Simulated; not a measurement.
# Simulated STM of Cr(110)-(2x1)-Co surface alloy, part 3 of 3

Aim: Tersoff-Hamann images and vacuum spectra of Cr(110)-(2x1)-Co surface alloy.

Plane-wave DFT, PBE, built-in PAW (the session's first sound run).

So far, work function, upper face (eV): step 2 (relaxation) 4.69; step 3 (band densities for the images) 4.70.

### 4. Varying the input

Level of this step: plane-wave DFT, PBE, built-in PAW; Tersoff-Hamann images.

A run with a changed input: it repeats the earlier run that gave the images with kpoints.mp_grid.grid from [14, 26, 1] to [3, 6, 1]; its output block differs too.

input.yaml

```yaml
crystal:
  lattice:
    - [4.9883063258, 0.0, 0.0]
    - [0.8313843876, 2.3515101531, 0.0]
    - [0.0, 0.0, 23.4094025895]
  atoms:
    - { symbol: Cr, position: [0.0, 0.0, 0.3631019616] }
    - { symbol: Cr, position: [0.5, 0.0, 0.3631019616] }
    - { symbol: Cr, position: [0.25, 0.5, 0.4500955327] }
    - { symbol: Cr, position: [0.75, 0.5, 0.4500955327] }
    - { symbol: Cr, position: [0.0011369838, -0.0185858364, 0.5358951563] }
    - { symbol: Cr, position: [0.4988630162, 0.0185858364, 0.5358951563] }
    - { symbol: Cr, position: [0.25, 0.5, 0.6155070462] }
    - { symbol: Co, position: [0.75, 0.5, 0.6170180473], spin: 2.0 }
magnetization:
  spin_polarized: true
kpoints:
  mp_grid: { grid: [3, 6, 1] }
hamiltonian:
  xc: pbe
scf:
  occupations: { method: fermi_dirac, width: 0.05 }
  convergence: { dr2_threshold: 1.0e-09 }
  n_extra_bands: 18
efield:
  axis: 3
  dipole_correction: true
  ramp_position: 0.97
  ramp_width: 0.06
output:
  band_densities: [{ e_range: [-0.4, 0] }, { e_range: [0, 0.4] }]
  write_potential: true
  write_density: true
  volumetric_format: npy
```

Launch:

```sh
$ dft run input.yaml --threads 4 --pin off --max-ram 6144MiB --backend cpu --events-out ev --progress --plain --runs-dir out
```

Numbers of over 12 decimals in the logs are rounded to 6 here.

Output:

```text
[...]
Crystal: 8 atoms, lattice volume = 274.594 Å³
Basis set: ecut = 420 eV, 5365 PW (Γ)
Bands: 76, of which v1, the nominal top of the filled ones, is band 58 counted from 1 (57 counted from 0)
Symmetry: 2 space group operations
k-points: 10 of 18
[...]
Starting moments: Σ|m| = 2 μB on 1 of 8 sites
[...]
SCF iter   1: F=—  HF=-28780.482280 eV  |F-HF|=—  |Δ(HF+E_count)|=         —  Δρ=6.53e-2 (↑6.52e-2 ↓6.53e-2)  dr2=4.91e1  dr2_m=4.36e-1  M=1.233 μB ∫|m|=1.761 μB  β_m=0.78  ethr=3.10e-3  p=0.000 e·Å  D=2.31e-6 V/Å  ΔV_dip=-0.00 eV  dr2_dipole=8.43e-1  V_vac-E_F(+/−)=6.60/6.60 eV  ⟨swp⟩=9.0  Hψ=7212  notcnv=0  defer=1
[...]
SCF iter  22: F=-28765.636872 eV  HF=-28765.636872 eV  |F-HF|=1.13e-10  |Δ(HF+E_count)|=  3.64e-11  Δρ=4.12e-8 (↑1.31e-8 ↓4.12e-8)  dr2=1.11e-11  dr2_m=1.19e-12  M=0.914 μB ∫|m|=2.482 μB  ethr=1.00e-12  p=0.015 e·Å  D=9.75e-3 V/Å  ΔV_dip=-0.23 eV  dr2_dipole=2.35e-12  V_vac-E_F(+/−)=4.76/4.99 eV  ⟨swp⟩=1.4  Hψ=3214  notcnv=0
SCF 1 converged in 22 iterations: F = -28765.636872 eV  dr2 = 1.11e-11
[...]
SCF converged after 22 iterations
an eigenvalue changed by more than its tolerance at an iteration that met the thresholds in force, so the SCF went on 1 time: the last check found none over its tolerance
Magnetization: 0.9138 μB (57.9569 up, 57.0431 down)
Absolute magnetization: 2.4886 μB (∫|ρ↑−ρ↓|, with the PAW one-centre terms)
[...]
Per-site moments (μB) at R_I (Å): [(-0.016315, 1.028838), (-0.016315, 1.028838), (-0.019981, 1.012369), (-0.067916, 1.026807), (0.121418, 0.964081), (0.121418, 0.964081), (-0.422806, 0.964081), (1.374136, 0.990727)]
Free energy (F): -28765.636872 eV
[...]
Internal energy: -28765.564396 eV  (E = F + TS)
E sigma→0 (E₀):  -28765.600634 eV
Entropy (-TS):   -0.072476 eV (-9.059 meV/atom)
Fermi energy:    3.352382 eV
Dipole field:    D = 0.009746 V/Å  (p = 0.014790 e·Å, saw-weighted, corrected)
Work function:   Φ+ = 4.7627 eV   Φ− = 4.9908 eV
[...]
--- Band table (eV; the first three rows and the last of 20) ---
  k-point 0 ↑: bands = [... 54 lower, 2.5636, 2.7169, 3.3304, 3.3927, 3.7856, 3.9458, 4.1442, 4.2497, ... 14 higher]
  k-point 1 ↑: bands = [... 54 lower, 2.6125, 2.6776, 2.7805, 3.0255, 3.2984, 3.4352, 3.6397, 3.8705, ... 14 higher]
  k-point 2 ↑: bands = [... 54 lower, 2.8887, 3.1200, 3.4898, 3.5716, 3.7842, 4.0422, 4.1711, 4.2663, ... 14 higher]
  k-point 9 ↓: bands = [... 54 lower, 2.3559, 2.4424, 3.1332, 3.2875, 3.3031, 3.5816, 3.7048, 3.8717, ... 14 higher]
--- Band densities, each state counted as filled ---
  window                                       electrons  max residual (eV)  cut levels
  e_range: [-0.4, 0]                 1.777778 + 2.222222             3.3e-6           0
  e_range: [0, 0.4]                  2.111111 + 2.500000             1.4e-5           0
```

The job ended after 34 s (4 threads of Arm Neoverse V1, shared host; peak memory 0.99 GiB).

| quantity | this run | earlier run | difference |
| --- | --- | --- | --- |
| work function, upper face (eV) | 4.763 | 4.700 | 0.062 |
| work function, lower face (eV) | 4.991 | 4.936 | 0.055 |
| dipole along the normal (e·Å) | 0.01479 | 0.01524 | -4.5e-4 |
| total moment (μB) | 0.9138 | 1.433 | -0.52 |
| decay constant at -0.4 V (Å⁻¹) | 1.135 | 1.135 | 1.1e-4 |
| corrugation at -0.4 V, setpoint from 2.5 Å (Å) | 0.1058 | 0.1002 | 0.0056 |
| corrugation at -0.4 V, setpoint from 2.5 Å, polarised tip (Å) | 0.1609 | 0.1343 | 0.027 |
| decay constant at +0.4 V (Å⁻¹) | 1.173 | 1.131 | 0.041 |
| corrugation at +0.4 V, setpoint from 2.5 Å (Å) | 0.2568 | 0.1801 | 0.077 |

What moves beyond 0.01 in its unit (for the dipole 0.5 % and 5e-5 e·Å, for corrugations under 0.1 Å a tenth of their size): total moment (-0.519 μB), corrugation at +0.4 V, setpoint from 2.5 Å (+0.0767 Å), work function, upper face (+0.0623 eV), dipole along the normal (-0.000453 e·Å) and work function, lower face (+0.0553 eV), among others.

The change shows in the results, which are not taken further.

### 5. Varying the input: basis.ecutwfc = "550 eV"

Another changed input: it repeats the earlier run that gave the images with basis.ecutwfc to 550 eV; its output block differs too.

input.yaml, as its differences from that of step 4:

```diff
@@ -17,3 +17,3 @@
 kpoints:
-  mp_grid: { grid: [3, 6, 1] }
+  mp_grid: { grid: [14, 26, 1] }
 hamiltonian:
@@ -34 +34,3 @@
   volumetric_format: npy
+basis:
+  ecutwfc: "550 eV"
```

Output:

```text
[...]
Crystal: 8 atoms, lattice volume = 274.594 Å³
Basis set: ecut = 550 eV, 8019 PW (Γ)
Bands: 76, of which v1, the nominal top of the filled ones, is band 58 counted from 1 (57 counted from 0)
Symmetry: 2 space group operations
k-points: 184 of 364
[...]
Starting moments: Σ|m| = 2 μB on 1 of 8 sites
[...]
SCF iter   1: F=—  HF=-28780.308774 eV  |F-HF|=—  |Δ(HF+E_count)|=         —  Δρ=6.55e-2 (↑6.47e-2 ↓6.55e-2)  dr2=4.91e1  dr2_m=3.81e-1  M=1.334 μB ∫|m|=1.723 μB  β_m=0.90  ethr=3.10e-3  p=0.000 e·Å  D=6.69e-9 V/Å  ΔV_dip=-0.00 eV  dr2_dipole=7.75e-1  V_vac-E_F(+/−)=6.62/6.62 eV  ⟨swp⟩=9.0  Hψ=132506  notcnv=0  defer=59
[...]
SCF iter  20: F=-28765.564867 eV  HF=-28765.564867 eV  |F-HF|=3.09e-10  |Δ(HF+E_count)|=  3.46e-10  Δρ=2.14e-7 (↑1.45e-7 ↓2.14e-7)  dr2=2.66e-10  dr2_m=2.07e-11  M=1.435 μB ∫|m|=1.912 μB  ethr=1.00e-12  p=0.015 e·Å  D=1.01e-2 V/Å  ΔV_dip=-0.24 eV  dr2_dipole=9.23e-13  V_vac-E_F(+/−)=4.70/4.94 eV  ⟨swp⟩=9.8  Hψ=109594  notcnv=0
SCF 1 converged in 20 iterations: F = -28765.564867 eV  dr2 = 2.66e-10
[...]
SCF converged after 20 iterations
the last check of whether an eigenvalue changes by more than its tolerance under the output density was not made (no_room)
Magnetization: 1.4346 μB (58.2173 up, 56.7827 down)
Absolute magnetization: 1.9362 μB (∫|ρ↑−ρ↓|, with the PAW one-centre terms)
[...]
Per-site moments (μB) at R_I (Å): [(-0.028484, 1.028838), (-0.028484, 1.028838), (-0.00862252, 1.012369), (-0.019931, 1.026807), (0.066430, 0.964081), (0.066430, 0.964081), (0.064523, 0.964081), (1.380418, 0.990727)]
Free energy (F): -28765.564867 eV
[...]
Internal energy: -28765.481781 eV  (E = F + TS)
E sigma→0 (E₀):  -28765.523324 eV
Entropy (-TS):   -0.083086 eV (-10.386 meV/atom)
Fermi energy:    3.395813 eV
Dipole field:    D = 0.010064 V/Å  (p = 0.015272 e·Å, saw-weighted, corrected)
Work function:   Φ+ = 4.7001 eV   Φ− = 4.9357 eV
[...]
--- Band table (eV; the first three rows and the last of 368) ---
  k-point 0 ↑: bands = [... 54 lower, 2.5859, 2.6885, 3.3263, 3.3479, 3.7935, 3.9315, 4.1672, 4.2615, ... 14 higher]
  k-point 1 ↑: bands = [... 54 lower, 2.5415, 2.6995, 3.2709, 3.3477, 3.6869, 3.9235, 4.0647, 4.1877, ... 14 higher]
  k-point 2 ↑: bands = [... 54 lower, 2.4995, 2.7212, 3.1465, 3.2714, 3.5695, 3.7548, 3.8264, 4.0483, ... 14 higher]
  k-point 183 ↓: bands = [... 54 lower, 2.8583, 2.8888, 3.2916, 3.5910, 3.7143, 3.7235, 4.0892, 4.1978, ... 14 higher]
--- Band densities, each state counted as filled ---
  window                                       electrons  max residual (eV)  cut levels
  e_range: [-0.4, 0]                 1.835165 + 1.986264             6.1e-6           0
  e_range: [0, 0.4]                  2.192308 + 2.582418             1.8e-5           0
```

The job ended after 13 min (4 threads; peak memory 5.1 GiB).

Numbers from this step:

- energy at zero smearing: -28765.5233 eV
- total moment: 1.435 μB
- site moments: -0.02848, -0.02848, -0.008623, -0.01993, 0.06643, 0.06643, 0.06452, 1.380 μB
- dipole along the normal: 0.01527 e·Å
- decay constant at -0.4 V: 1.134 Å⁻¹
- step between the vacuum levels: -0.2356 eV

Tip height over the top atom over a1 and a2. Constant current at the density 1.112e-03 e/Å^3, sample bias -0.4 V.

Ten even steps from '_' (2.459 Å) to '@' (2.557 Å):
```
..__....::::::::::..::--==++******++--::
..____....::::::::::::--==++******++==::
..______..::::::::----==++**####**++==::
..______....::::------==++**######**==--
::________..::::----==++**##%%%%##**++--
::..______....::--====++**##%%%%%%##**==
--..________..::--==++**##%%@@@@%%%%**==
--::..______....::--++**##%%@@@@@@%%##++
==::..________..::--++**##%%@@@@@@%%##**
==--::..______..::--==**##%%@@@@@@%%##**
++--::..________..::==**##%%@@@@@@%%##**
++--::....______..::--++##%%@@@@@@%%##**
++==--::..________..--==**%%%%@@@@%%##**
====--::....______..::==**##%%%%%%##**++
==----::::..________::--++**##%%%%##**++
------::::....______..--==**######**++==
----::::::::..______..::==++**####**++==
::::::::::::....____..::==++******++==--
::..::::::::::....__..::--++******++==--
......::::::::::......::--++******++--::
```
Columns: a1 from 0 to 0.95; rows upwards: a2 from 0 to 0.95.

Tip height over the top atom over a1 and a2. Constant current at the density 1.118e-03 e/Å^3, sample bias -0.4 V, tip polarisation 0.4 along the up spin.

Ten even steps from '_' (2.44 Å) to '@' (2.57 Å):
```
::::..::::::::::::::--==++********++==--
::......::::::::------==++****##**++==--
::........::::::----==++****######**==--
::..____....::::----==++**########**++--
::..______..::::--==++**####%%%%####++==
--..______....::--==++**##%%%%%%%%##**==
--::..______..::--==++**##%%@@@@%%##**++
==::..________..::==++**##%%@@@@@@%%##++
==--..________..::--++**##%%@@@@@@%%##**
==--::..______..::--==**##%%@@@@@@%%##**
++--::..________..--==**##%%@@@@@@%%##**
++==::..________..::==++##%%@@@@@@%%##**
++==--::..______..::--++**##%%@@@@%%##**
++==--::....______..--==**##%%%%%%%%##**
++==--::::..______..::==++####%%%%####**
==----::::....____..::--++**########**++
==----::::::........::--==**######****++
------::::::::......::--==++**##****++==
--::::::::::::::..::::--==++********++==
--::::::::::::::::::----==++******++==--
```
Columns: a1 from 0 to 0.95; rows upwards: a2 from 0 to 0.95.

Tip height over the top atom over a1 and a2. Constant current at the density 8.210e-04 e/Å^3, sample bias +0.4 V.

Ten even steps from '_' (2.41 Å) to '@' (2.59 Å):
```
::==**%%@@@@@@%%##++--::..______________
::--++##@@@@@@%%##++==::....____________
..--++##%%@@@@%%##**==--::::......______
::--==**%%@@@@%%##**++==----::::........
::--==**##%%%%%%##**++====------::::....
::--==**##%%%%%%##**++++========----::::
----==++**##%%####**++++++++++======----
====++++**######****++++++++++++++====--
====++******##******++++++++++++++++====
++++**************++++==++++++**++++++==
++******##******++========++++++++++++++
++****######**++++====--====++++++++++++
++**####%%##**++==--------======++++++++
++**##%%%%%%##**==--::::::----========++
++**##%%%%%%##**==--::....::::------====
++**##%%@@@@%%**==--::........::::----==
==**##%%@@@@%%##++--..______......::::--
==++##%%@@@@@@##++--::____________....::
--++##%%@@@@@@%%**==::______________..::
::==**%%@@@@@@%%**==::..______________..
```
Columns: a1 from 0 to 0.95; rows upwards: a2 from 0 to 0.95.

Tip height over the top atom over a1 and a2. Constant current at the density 7.855e-04 e/Å^3, sample bias +0.4 V, tip polarisation 0.4 along the up spin.

Ten even steps from '_' (2.39 Å) to '@' (2.60 Å):
```
--++**%%@@@@@@%%##++==::..____________..
::==**%%@@@@@@@@##**==--::..__________..
::==**##%%@@@@@@%%**++--::::....______..
::==++##%%@@@@%%%%**++==--::::..........
::==++**##%%%%%%##**++==------::::....::
--==++**##%%%%%%##**++====------::::::::
--==++**####%%####**++++======------::--
====++****########**++++==========------
==++++****######**++++==================
==++******##******++====================
++++**######****++++====================
++**########****++====------==========++
++**####%%####**++==----::------======++
++**##%%%%%%##**++==--::::::::------====
++**##%%%%%%##**++==::::....::::------==
++**%%%%@@@@%%##++==::..........::::--==
++**%%@@@@@@%%##**==::..______....::::--
==**##@@@@@@@@%%**==::..__________..::--
==++##%%@@@@@@%%**++--..____________..::
--++##%%@@@@@@%%##++--::..__________..::
```
Columns: a1 from 0 to 0.95; rows upwards: a2 from 0 to 0.95.

| quantity | this run | earlier run | difference |
| --- | --- | --- | --- |
| work function, upper face (eV) | 4.700 | 4.700 | -3.0e-4 |
| work function, lower face (eV) | 4.936 | 4.936 | 1.3e-4 |
| dipole along the normal (e·Å) | 0.01527 | 0.01524 | 2.9e-5 |
| total moment (μB) | 1.435 | 1.433 | 0.0018 |
| decay constant at -0.4 V (Å⁻¹) | 1.134 | 1.135 | -4.2e-4 |
| corrugation at -0.4 V, setpoint from 2.5 Å (Å) | 0.09729 | 0.1002 | -0.0029 |
| corrugation at -0.4 V, setpoint from 2.5 Å, polarised tip (Å) | 0.1298 | 0.1343 | -0.0045 |
| decay constant at +0.4 V (Å⁻¹) | 1.131 | 1.131 | -2.4e-4 |
| corrugation at +0.4 V, setpoint from 2.5 Å (Å) | 0.1803 | 0.1801 | 2.5e-4 |

Nothing in the table moves by 0.01 in its unit (for the dipole 0.5 % and 5e-5 e·Å).

### 6. Outcome

```json
{
 "work function": "4.70 eV",
 "filled states, sample bias -0.05 V, setpoint the mean density at 2.5 Å": "corrugation 0.14 Å, highest 1.2 Å off the nearest upper atom (Cr)",
 "filled states, sample bias -0.05 V, setpoint the mean density at 4 Å": "corrugation 0.061 Å, highest 1.2 Å off the nearest upper atom (Cr)",
 "filled states, sample bias -0.4 V, setpoint the mean density at 2.5 Å": "corrugation 0.10 Å, highest over Co",
 "filled states, sample bias -0.4 V, setpoint the mean density at 4 Å": "corrugation 0.060 Å, highest over Co",
 "filled states, sample bias -1.2 V, setpoint the mean density at 2.5 Å": "corrugation 0.064 Å, highest over Co",
 "filled states, sample bias -1.2 V, setpoint the mean density at 4 Å": "corrugation 0.037 Å, highest over Co",
 "empty states, sample bias +0.05 V, setpoint the mean density at 2.5 Å": "corrugation 0.30 Å, highest 1.2 Å off the nearest upper atom (Cr)",
 "empty states, sample bias +0.05 V, setpoint the mean density at 4 Å": "corrugation 0.15 Å, highest 1.2 Å off the nearest upper atom (Cr)",
 "empty states, sample bias +0.4 V, setpoint the mean density at 2.5 Å": "corrugation 0.18 Å, highest 1.2 Å off the nearest upper atom (Cr)",
 "empty states, sample bias +0.4 V, setpoint the mean density at 4 Å": "corrugation 0.051 Å, highest 1.2 Å off the nearest upper atom (Cr)",
 "empty states, sample bias +1.2 V, setpoint the mean density at 2.5 Å": "corrugation 0.37 Å, highest over Cr",
 "empty states, sample bias +1.2 V, setpoint the mean density at 4 Å": "corrugation 0.20 Å, highest over Cr"
}
```

The bright spots lie over a site between the upper atoms or, by bias and height, over Co in the filled states and over a site between the upper atoms or, by bias and height, over Cr in the empty states, with corrugations from 0.037 to 0.37 Å. Between 3 and 5 Å the density falls as exp(−2κz) with κ from 1.07 to 1.18 Å⁻¹, so the current drops by a factor of 8.5 to 11 per ångström. A spin-polarised tip changes the corrugation; over all biases run the largest change is from 0.30 to 0.23 Å. Windows of 0.1 eV or less hold few states of the mesh, so their images are sensitive to sampling. The Tersoff-Hamann model takes an s-wave tip and leaves out forces between tip and sample. Images nearer than 3 Å are at the edge of what it can describe. The in-plane cell was held at the value typed in, not relaxed. The magnetic order is the one reached from the typed start; other orders were not compared.

[Logs are printed without paths, hosts, clocks, repeated set-up lines and the standing remarks that a program may print on its own settings, such as how far it seeks lower states.]

[Hosts, paths, dates, database ids (printed as entryN), source tags and the programs' standing remarks are cut or masked in the printed files.]
